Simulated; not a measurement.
# Ru/BeO/Pd: conductance against the thickness of the layer, part 2 of 3

How fast does the current through Ru/BeO/Pd fall with each added layer? The lower electrode is Ru hcp(0001), the upper one Pd fcc(111); the barrier is BeO wurtzite(0001) (whole bilayers). In the first transport cell, after relaxation, the nearest pair of electrode and barrier is Ru–O at 2.15 Å, along the normal, at the lower face and Pd–Be at 2.39 Å, along the normal, at the upper one. All share a net of side 2.72 Å, which strains the lower electrode by +0.0 %, the upper one by -2.4 % and the barrier by +0.4 %, against typed lattice constants near PBE's. The first steps treat the bulk electrodes alone.

PBE DFT, plane waves, PAW files (the session's first sound run).

So far, transmission at the Fermi level (a spin, zone mean): step 5 (transmission over a wide range of energy) 5.9e-5. Also channels of the lower lead: step 5 1.41.

### Step 6. Conductance, atomic planes in the barrier 4, gap between the electrodes 7.22 Å

System of this step: Ru/BeO/Pd. The cell holds 23 atoms: 11 Ru, 2 O, 2 Be and 8 Pd. Cell: a = 2.720 Å, b = 2.720 Å, c = 58.968 Å, α = 90.0°, β = 90.0°, γ = 120.0°. Regions: left electrode, 11 atoms (11 Ru); barrier, 4 atoms (2 O and 2 Be); right electrode, 8 atoms (8 Pd). Vacuum lies along c.

The conductance needs T(E) within ten thermal energies of the Fermi level, on steps under 1.5 kT, and a finer mesh (36×36), since the current can rest on few wavevectors.

input.yaml

```yaml
crystal:
  lattice:
    - [2.72, 0.0, 0.0]
    - [-1.36, 2.3555890983, 0.0]
    - [0.0, 0.0, 58.9676943255]
  atoms:
    - { symbol: Ru, position: [0.33333333, 0.66666667, 0.1187090674] }
    - { symbol: Ru, position: [0.0, 0.0, 0.1551512471] }
    - { symbol: Ru, position: [0.33333333, 0.66666667, 0.1915934269] }
    - { symbol: Ru, position: [0.0, 0.0, 0.2280356066] }
    - { symbol: Ru, position: [0.33333333, 0.66666667, 0.2644777863] }
    - { symbol: Ru, position: [0.0, 0.0, 0.3009199661] }
    - { symbol: Ru, position: [0.33333333, 0.66666667, 0.3373621458] }
    - { symbol: Ru, position: [0.0, 0.0, 0.3738043255] }
    - { symbol: Ru, position: [0.33333333, 0.66666667, 0.4102465053] }
    - { symbol: Ru, position: [0.0, 0.0, 0.446688685] }
    - { symbol: Ru, position: [0.33333333, 0.66666667, 0.4815601145] }
    - { symbol: O, position: [0.33333333, 0.66666667, 0.5179409216] }
    - { symbol: Be, position: [0.66666667, 0.33333333, 0.5260085177] }
    - { symbol: O, position: [0.66666667, 0.33333333, 0.5548233362] }
    - { symbol: Be, position: [0.33333333, 0.66666667, 0.5634858672] }
    - { symbol: Pd, position: [0.33333333, 0.66666667, 0.6039939077] }
    - { symbol: Pd, position: [0.66666667, 0.33333333, 0.6441492751] }
    - { symbol: Pd, position: [0.0, 0.0, 0.6836728847] }
    - { symbol: Pd, position: [0.33333333, 0.66666667, 0.7231964943] }
    - { symbol: Pd, position: [0.66666667, 0.33333333, 0.7627201039] }
    - { symbol: Pd, position: [0.0, 0.0, 0.8022437134] }
    - { symbol: Pd, position: [0.33333333, 0.66666667, 0.841767323] }
    - { symbol: Pd, position: [0.66666667, 0.33333333, 0.8812909326] }
kpoints:
  mp_grid: { grid: [12, 12, 1] }
scf:
  occupations: { method: fermi_dirac, width: 0.1 }
  max_iter: 150
hamiltonian:
  xc: pbe
output:
  transmission:
    kmesh: [36, 36]
    e_range: [-0.26, 0.27]
    de: 0.0375
    leads: [[4, 6], [19, 20]]
```

The run is started by

```bash
dft run input.yaml --threads 4 --pin off --max-ram 12288MiB --backend cpu --events-out ev --progress --plain --runs-dir out
```

The job ended after 4.2 min (4 threads of Arm Neoverse V2, shared host; peak memory 2.3 GiB).

This step gave:

One spin. Table of transmission, zone mean by energy, zero at the Fermi level:

| energy (eV) | transmission, zone mean |
| --- | --- |
| -0.260 | 0.00737 |
| -0.223 | 0.00738 |
| -0.185 | 0.00726 |
| -0.147 | 0.00650 |
| -0.110 | 0.00576 |
| -0.072 | 0.00582 |
| -0.035 | 0.00551 |
| 0.003 | 0.00561 |
| 0.040 | 0.00728 |
| 0.077 | 0.00668 |
| 0.115 | 0.00566 |
| 0.152 | 0.00500 |
| 0.190 | 0.00485 |
| 0.228 | 0.00438 |
| 0.265 | 0.00566 |

One spin. The open channels, zone mean by energy, zero at the Fermi level:

```
energy (eV)  lower lead  upper lead
     -0.260        1.43        1.81
     -0.223        1.41        1.75
     -0.185        1.51        1.63
     -0.147        1.47        1.52
     -0.110        1.46        1.44
     -0.072        1.40        1.33
     -0.035        1.35        1.17
      0.003        1.33        1.04
      0.040        1.32       0.961
      0.077        1.31       0.952
      0.115        1.40       0.867
      0.152        1.35       0.834
      0.190        1.36       0.751
      0.228        1.34       0.704
      0.265        1.36       0.515
```

Transmission over k1 and k2. At 0.0025 eV from the Fermi level; zeros and values more than six decades under the largest are shown at that floor.

log10 of the mean of each cell; the least values stand at a floor. Values, 12 rows by 16 columns:
```
-2.0 -2.2 -2.4 -3.5 -4.2 -3.6 -2.9 -2.1 -2.0 -2.4 -3.5 -4.0 -5.1 -4.2 -3.6 -2.6
-2.7 -2.2 -2.2 -2.7 -2.3 -2.2 -2.3 -2.3 -2.2 -2.4 -3.6 -4.1 -6.1 -6.6 -4.9 -3.8
-3.3 -4.4 -2.6 -2.4 -2.3 -2.3 -2.3 -2.2 -2.4 -2.5 -4.2 -3.5 -3.9 -5.6 -6.1 -4.8
-3.4 -6.6 -2.2 -2.2 -2.2 -2.1 -2.1 -2.1 -2.1 -2.2 -2.1 -3.1 -3.5 -3.9 -3.9 -3.9
-2.8 -3.9 -2.3 -2.2 -2.2 -2.0 -2.1 -2.2 -2.1 -2.1 -2.2 -2.1 -2.8 -3.8 -2.8 -3.2
-1.9 -2.1 -2.4 -2.4 -2.2 -2.0 -2.2 -1.0 -1.0 -1.9 -2.0 -2.2 -2.4 -2.4 -2.1 -1.9
-2.0 -2.2 -2.2 -2.6 -2.2 -2.1 -2.1 -1.7 -1.1 -1.7 -2.1 -2.1 -2.2 -2.4 -2.2 -2.1
-3.5 -3.5 -3.6 -4.1 -2.5 -2.1 -2.2 -2.0 -2.0 -2.1 -2.0 -2.1 -2.2 -2.0 -5.2 -3.8
-3.7 -4.4 -4.4 -3.5 -3.9 -2.8 -2.2 -2.2 -2.2 -2.1 -2.1 -2.2 -2.2 -2.1 -6.6 -3.6
-3.9 -5.2 -6.6 -5.7 -3.9 -3.5 -4.1 -2.6 -2.5 -2.2 -2.0 -2.0 -2.3 -2.6 -3.3 -3.4
-3.5 -3.8 -5.1 -6.2 -4.8 -3.7 -2.9 -2.0 -2.2 -2.7 -5.4 -6.6 -3.7 -2.5 -2.0 -2.3
-1.9 -2.7 -3.7 -4.1 -3.7 -3.7 -3.3 -1.9 -2.0 -2.3 -3.7 -3.5 -3.3 -3.7 -2.4 -1.9
```
Columns: k1 (b1) from -0.5 to 0.472; rows upwards: k2 (b2) from -0.5 to 0.472.

G = 6.8e12 S/m² (1/G = 0.147 Ω µm²). The largest error estimate is 33 %, from the leads' potential steps. In the worse lead the potential repeats within 52 meV, which the program flags as too much for a lead, so G carries that doubt. By hand, Landauer's formula with T at one energy: G = (e²/h) ΣT / A = 3.874e-5 S × 0.0112 / 6.407 Å² = 6.8e12 S/m², with T summed over both spins. The printed value averages T over the Fermi window and is 1.0 times this.

### Step 7. Conductance, 27 atoms

System of this step: Ru/BeO/Pd. The cell holds 27 atoms: 11 Ru, 4 O, 4 Be and 8 Pd. Cell: a = 2.720 Å, b = 2.720 Å, c = 63.373 Å, α = 90.0°, β = 90.0°, γ = 120.0°. Regions: left electrode, 11 atoms (11 Ru); barrier, 8 atoms (4 O and 4 Be); right electrode, 8 atoms (8 Pd). Vacuum lies along c.

Barrier layers are added or taken out in the middle, and the relaxed faces stay.

input.yaml

```yaml
crystal:
  lattice:
    - [2.72, 0.0, 0.0]
    - [-1.36, 2.3555890983, 0.0]
    - [0.0, 0.0, 63.3725968947]
  atoms:
    - { symbol: Ru, position: [0.33333333, 0.66666667, 0.1104578373] }
    - { symbol: Ru, position: [0.0, 0.0, 0.144366994] }
    - { symbol: Ru, position: [0.33333333, 0.66666667, 0.1782761506] }
    - { symbol: Ru, position: [0.0, 0.0, 0.2121853073] }
    - { symbol: Ru, position: [0.33333333, 0.66666667, 0.2460944639] }
    - { symbol: Ru, position: [0.0, 0.0, 0.2800036206] }
    - { symbol: Ru, position: [0.33333333, 0.66666667, 0.3139127772] }
    - { symbol: Ru, position: [0.0, 0.0, 0.3478219339] }
[... 15 atom lines left out ...]
    - { symbol: Pd, position: [0.66666667, 0.33333333, 0.7792129553] }
    - { symbol: Pd, position: [0.0, 0.0, 0.8159893577] }
    - { symbol: Pd, position: [0.33333333, 0.66666667, 0.8527657602] }
    - { symbol: Pd, position: [0.66666667, 0.33333333, 0.8895421627] }
kpoints:
  mp_grid: { grid: [12, 12, 1] }
scf:
  occupations: { method: fermi_dirac, width: 0.1 }
  max_iter: 150
hamiltonian:
  xc: pbe
output:
  transmission:
    kmesh: [36, 36]
    e_range: [-0.26, 0.27]
    de: 0.0375
    leads: [[4, 6], [23, 24]]
```

Run time: 4.8 min. Hardware: 4 threads; peak memory 2.5 GiB.

This step gave:

One spin. The transmission, zone mean by energy, zero at the Fermi level:

```csv
energy (eV),"transmission, zone mean"
-0.260,9.2e-5
-0.223,8.5e-5
-0.185,7.7e-5
-0.147,7.0e-5
-0.110,6.2e-5
-0.072,5.9e-5
-0.035,5.7e-5
0.003,5.7e-5
0.040,6.2e-5
0.077,5.2e-5
0.115,4.8e-5
0.152,5.1e-5
0.190,5.3e-5
0.228,4.4e-5
0.265,4.6e-5
```

One spin. Open channels, zone mean against energy, zero at the Fermi level:

(Unchanged from step 6.)

Transmission over k1 and k2. At 0.0025 eV from the Fermi level; zeros and values more than six decades under the largest are shown at that floor.

log10 of the mean of each cell; the least values stand at a floor. Values, 12 rows by 16 columns:
```
-4.3 -4.4 -4.3 -5.6 -7.2 -5.9 -4.8 -4.1 -4.3 -4.6 -5.6 -5.9 -6.4 -6.0 -5.7 -4.8
-4.7 -4.3 -4.8 -5.5 -6.2 -6.0 -6.0 -5.0 -4.5 -4.3 -5.4 -5.9 -7.3 -8.2 -6.7 -5.8
-5.8 -6.0 -5.6 -4.4 -4.3 -4.3 -4.3 -4.4 -4.5 -5.0 -5.9 -5.9 -6.3 -6.9 -7.2 -6.2
-5.7 -8.2 -6.1 -4.2 -5.1 -5.1 -4.8 -4.8 -5.0 -4.5 -4.6 -7.0 -6.1 -5.7 -6.0 -5.8
-4.7 -5.5 -6.1 -4.2 -5.2 -4.5 -4.2 -4.3 -4.3 -4.6 -4.6 -4.4 -6.2 -5.4 -4.7 -5.1
-4.3 -4.2 -5.0 -4.4 -5.0 -4.5 -4.2 -2.7 -2.6 -3.7 -4.5 -4.9 -4.4 -4.7 -4.3 -4.3
-4.3 -4.4 -4.2 -5.0 -4.4 -5.0 -4.4 -3.5 -2.8 -3.4 -4.3 -5.0 -4.5 -4.6 -4.4 -4.3
-5.3 -5.4 -5.4 -5.7 -5.4 -4.3 -4.7 -4.6 -4.3 -4.3 -4.4 -5.0 -4.6 -4.4 -6.4 -5.5
-5.8 -6.3 -6.2 -5.9 -6.8 -6.7 -4.5 -4.5 -5.0 -5.1 -5.2 -5.2 -4.5 -4.5 -8.2 -6.6
-5.7 -6.6 -8.2 -7.0 -6.0 -5.6 -5.6 -5.0 -4.6 -4.4 -4.3 -4.4 -4.5 -5.1 -5.7 -5.5
-5.2 -6.1 -6.8 -7.3 -6.5 -5.8 -4.7 -4.2 -4.5 -4.6 -6.6 -8.2 -6.4 -4.7 -4.2 -4.3
-4.3 -4.9 -5.5 -5.9 -6.0 -5.6 -5.0 -4.2 -4.3 -4.4 -5.4 -5.9 -6.0 -5.4 -4.4 -4.2
```
Columns: k1 (b1) from -0.5 to 0.472; rows upwards: k2 (b2) from -0.5 to 0.472.

G = 6.8e10 S/m² (1/G = 14.7 Ω µm²), 0.0100 times the step before of this kind. Apart from band edges and resonances, the largest error estimate is 57 %, from the leads' potential steps. For edges and narrow resonances that could lie between the energies solved the program puts 138 %, while dropping every other energy moves G by 0.8 %. In the worse lead the potential repeats within 52 meV, which the program flags as too much for a lead, so G carries that doubt.

### Step 8. Conductance, atomic planes in the barrier 12, gap between the electrodes 16.03 Å

System of this step: Ru/BeO/Pd. The cell holds 31 atoms: 11 Ru, 6 O, 6 Be and 8 Pd. Its edges and angles: a = 2.720 Å, b = 2.720 Å, c = 67.777 Å, α = 90.0°, β = 90.0°, γ = 120.0°. Regions: left electrode, 11 atoms (11 Ru); barrier, 12 atoms (6 O and 6 Be); right electrode, 8 atoms (8 Pd). Vacuum lies along c.

input.yaml

```yaml
crystal:
  lattice:
    - [2.72, 0.0, 0.0]
    - [-1.36, 2.3555890983, 0.0]
    - [0.0, 0.0, 67.7774994639]
  atoms:
    - { symbol: Ru, position: [0.33333333, 0.66666667, 0.1032791126] }
    - { symbol: Ru, position: [0.0, 0.0, 0.1349844917] }
    - { symbol: Ru, position: [0.33333333, 0.66666667, 0.1666898708] }
    - { symbol: Ru, position: [0.0, 0.0, 0.1983952499] }
    - { symbol: Ru, position: [0.33333333, 0.66666667, 0.230100629] }
    - { symbol: Ru, position: [0.0, 0.0, 0.2618060081] }
    - { symbol: Ru, position: [0.33333333, 0.66666667, 0.2935113872] }
    - { symbol: Ru, position: [0.0, 0.0, 0.3252167663] }
[... 19 atom lines left out ...]
    - { symbol: Pd, position: [0.66666667, 0.33333333, 0.793562045] }
    - { symbol: Pd, position: [0.0, 0.0, 0.8279483258] }
    - { symbol: Pd, position: [0.33333333, 0.66666667, 0.8623346066] }
    - { symbol: Pd, position: [0.66666667, 0.33333333, 0.8967208874] }
kpoints:
  mp_grid: { grid: [12, 12, 1] }
scf:
  occupations: { method: fermi_dirac, width: 0.1 }
  max_iter: 150
hamiltonian:
  xc: pbe
output:
  transmission:
    kmesh: [36, 36]
    e_range: [-0.26, 0.27]
    de: 0.0375
    leads: [[4, 6], [27, 28]]
```

Wall time 4.4 min (4 threads); peak memory 2.9 GiB.

One spin. The transmission, zone mean by energy, zero at the Fermi level:

| energy (eV) | transmission, zone mean |
| --- | --- |
| -0.260 | 1.7e-6 |
| -0.223 | 1.4e-6 |
| -0.185 | 1.3e-6 |
| -0.147 | 1.1e-6 |
| -0.110 | 1.0e-6 |
| -0.072 | 9.9e-7 |
| -0.035 | 9.4e-7 |
| 0.003 | 8.9e-7 |
| 0.040 | 8.9e-7 |
| 0.077 | 7.9e-7 |
| 0.115 | 7.0e-7 |
| 0.152 | 6.6e-7 |
| 0.190 | 6.2e-7 |
| 0.228 | 5.5e-7 |
| 0.265 | 5.3e-7 |

G = 1.1e9 S/m² (1/G = 925 Ω µm²), 0.016 times the step before of this kind. Apart from band edges and resonances, the largest error estimate is 28 %, from the mesh across the current. For edges and narrow resonances that could lie between the energies solved the program puts 308 %, while dropping every other energy moves G by 0.3 %. In the worse lead the potential repeats within 52 meV, which the program flags as too much for a lead, so G carries that doubt.

### Step 9. Conductance on a fine mesh, atomic planes in the barrier 16, gap between the electrodes 20.43 Å

System of this step: Ru/BeO/Pd. The cell holds 35 atoms: 11 Ru, 8 O, 8 Be and 8 Pd. Its edges and angles: a = 2.720 Å, b = 2.720 Å, c = 72.182 Å, α = 90.0°, β = 90.0°, γ = 120.0°. Regions: left electrode, 11 atoms (11 Ru); barrier, 16 atoms (8 O and 8 Be); right electrode, 8 atoms (8 Pd). Vacuum lies along c.

input.yaml

```yaml
crystal:
  lattice:
    - [2.72, 0.0, 0.0]
    - [-1.36, 2.3555890983, 0.0]
    - [0.0, 0.0, 72.1824020331]
  atoms:
    - { symbol: Ru, position: [0.33333333, 0.66666667, 0.0969765456] }
    - { symbol: Ru, position: [0.0, 0.0, 0.1267471164] }
    - { symbol: Ru, position: [0.33333333, 0.66666667, 0.1565176873] }
    - { symbol: Ru, position: [0.0, 0.0, 0.1862882582] }
    - { symbol: Ru, position: [0.33333333, 0.66666667, 0.216058829] }
    - { symbol: Ru, position: [0.0, 0.0, 0.2458293999] }
    - { symbol: Ru, position: [0.33333333, 0.66666667, 0.2755999708] }
    - { symbol: Ru, position: [0.0, 0.0, 0.3053705416] }
[... 23 atom lines left out ...]
    - { symbol: Pd, position: [0.66666667, 0.33333333, 0.8061598396] }
    - { symbol: Pd, position: [0.0, 0.0, 0.8384477112] }
    - { symbol: Pd, position: [0.33333333, 0.66666667, 0.8707355828] }
    - { symbol: Pd, position: [0.66666667, 0.33333333, 0.9030234544] }
kpoints:
  mp_grid: { grid: [12, 12, 1] }
scf:
  occupations: { method: fermi_dirac, width: 0.1 }
  max_iter: 150
hamiltonian:
  xc: pbe
output:
  transmission:
    kmesh: [36, 36]
    e_range: [-0.26, 0.27]
    de: 0.0375
    leads: [[4, 6], [31, 32]]
```

The job ended after 5 min (4 threads; peak memory 3.1 GiB; 15 min of CPU time).

G = 2.1e7 S/m² (1/G = 47241 Ω µm²), 0.020 times the step before of this kind. Apart from band edges and resonances, the largest error estimate is 30 %, from the mesh across the current. For edges and narrow resonances that could lie between the energies solved the program puts 35 %, while dropping every other energy moves G by 0.2 %. In the worse lead the potential repeats within 52 meV, which the program flags as too much for a lead, so G carries that doubt.

### Step 10. Conductance, atomic planes in the barrier 20, gap between the electrodes 24.84 Å

System of this step: Ru/BeO/Pd. The cell holds 39 atoms: 11 Ru, 10 O, 10 Be and 8 Pd. Cell: a = 2.720 Å, b = 2.720 Å, c = 76.587 Å, α = 90.0°, β = 90.0°, γ = 120.0°. Regions: left electrode, 11 atoms (11 Ru); barrier, 20 atoms (10 O and 10 Be); right electrode, 8 atoms (8 Pd). Vacuum lies along c.

input.yaml

```yaml
crystal:
  lattice:
    - [2.72, 0.0, 0.0]
    - [-1.36, 2.3555890983, 0.0]
    - [0.0, 0.0, 76.5873046023]
  atoms:
    - { symbol: Ru, position: [0.33333333, 0.66666667, 0.0913989601] }
    - { symbol: Ru, position: [0.0, 0.0, 0.1194572829] }
    - { symbol: Ru, position: [0.33333333, 0.66666667, 0.1475156057] }
    - { symbol: Ru, position: [0.0, 0.0, 0.1755739285] }
    - { symbol: Ru, position: [0.33333333, 0.66666667, 0.2036322513] }
    - { symbol: Ru, position: [0.0, 0.0, 0.2316905741] }
    - { symbol: Ru, position: [0.33333333, 0.66666667, 0.2597488969] }
    - { symbol: Ru, position: [0.0, 0.0, 0.2878072197] }
[... 27 atom lines left out ...]
    - { symbol: Pd, position: [0.66666667, 0.33333333, 0.8173085153] }
    - { symbol: Pd, position: [0.0, 0.0, 0.8477393568] }
    - { symbol: Pd, position: [0.33333333, 0.66666667, 0.8781701984] }
    - { symbol: Pd, position: [0.66666667, 0.33333333, 0.9086010399] }
kpoints:
  mp_grid: { grid: [12, 12, 1] }
scf:
  occupations: { method: fermi_dirac, width: 0.1 }
  max_iter: 150
hamiltonian:
  xc: pbe
output:
  transmission:
    kmesh: [36, 36]
    e_range: [-0.26, 0.27]
    de: 0.0375
    leads: [[4, 6], [35, 36]]
```

Elapsed: 5.8 min, on 4 threads; peak memory 3.4 GiB.

One spin. The transmission, zone mean by energy, zero at the Fermi level:

```csv
energy (eV),"transmission, zone mean"
-0.260,8.0e-10
-0.223,6.7e-10
-0.185,5.8e-10
-0.147,5.1e-10
-0.110,4.6e-10
-0.072,4.3e-10
-0.035,4.0e-10
0.003,3.6e-10
0.040,3.4e-10
0.077,3.1e-10
0.115,2.7e-10
0.152,2.5e-10
0.190,2.3e-10
0.228,2.1e-10
0.265,1.8e-10
```

G = 4.4e5 S/m² (1/G = 2.2e6 Ω µm²), 0.021 times the step before of this kind. Apart from band edges and resonances, the largest error estimate is 30 %, from the mesh across the current. For edges and narrow resonances that could lie between the energies solved the program puts 2821 %, while dropping every other energy moves G by 0.2 %. In the worse lead the potential repeats within 52 meV, which the program flags as too much for a lead, so G carries that doubt.

### Step 11. Side by side

Times are for 4 threads of Arm Neoverse V2, shared host. The runs compared:

```
no.  gap between the electrodes (Å)  junction conductance (S/m²)  resistance-area product beyond the leads (Ω um²)     time  memory (GiB)
  1                            7.22                      6.82e12                                            0.1460  4.2 min           2.3
  2                           11.62                      6.82e10                                             14.67  4.8 min           2.5
  3                           16.03                       1.08e9                                             925.4  4.4 min           2.9
  4                           20.43                     21168000                                             47241    5 min           3.1
  5                           24.84                       444630                                           2249100  5.8 min           3.4
```

The runs together. Table of transmission, zone mean by energy, zero at the Fermi level:

```
energy (eV)     7.22   11.62   16.03   20.43    24.84
     -0.260  0.00737  9.2e-5  1.7e-6  3.5e-8  8.0e-10
     -0.223  0.00738  8.5e-5  1.4e-6  3.0e-8  6.7e-10
     -0.185  0.00726  7.7e-5  1.3e-6  2.6e-8  5.8e-10
     -0.147  0.00650  7.0e-5  1.1e-6  2.3e-8  5.1e-10
     -0.110  0.00576  6.2e-5  1.0e-6  2.1e-8  4.6e-10
     -0.072  0.00582  5.9e-5  9.9e-7  2.0e-8  4.3e-10
     -0.035  0.00551  5.7e-5  9.4e-7  1.9e-8  4.0e-10
      0.003  0.00561  5.7e-5  8.9e-7  1.7e-8  3.6e-10
      0.040  0.00728  6.2e-5  8.9e-7  1.7e-8  3.4e-10
      0.077  0.00668  5.2e-5  7.9e-7  1.5e-8  3.1e-10
      0.115  0.00566  4.8e-5  7.0e-7  1.3e-8  2.7e-10
      0.152  0.00500  5.1e-5  6.6e-7  1.2e-8  2.5e-10
      0.190  0.00485  5.3e-5  6.2e-7  1.1e-8  2.3e-10
      0.228  0.00438  4.4e-5  5.5e-7  1.0e-8  2.1e-10
      0.265  0.00566  4.6e-5  5.3e-7  9.2e-9  1.8e-10
```

### Step 12. Fit against thickness

This step: Fit of the logarithm of the conductance against the barrier's thickness, from PBE DFT, plane waves, PAW files.

No new run: the logarithm is fitted against the thickness.

Numbers from this step:

```
decay constant of the conductance : 0.93 Å⁻¹
r.m.s. misfit of ln G             : 0.21
```

From the end points alone, β = ln(6.82e+12 / 4.45e+05) / 17.62 Å = 16.55 / 17.62 Å = 0.94 Å⁻¹.

(Part 2 of 3 ends here.)

[Logs are printed without paths, hosts, clocks, repeated set-up lines and the standing remarks that a program may print on its own settings, such as how far it seeks lower states.]

[Hosts, paths, dates, database ids (printed as entryN), source tags and the programs' standing remarks are cut or masked in the printed files.]
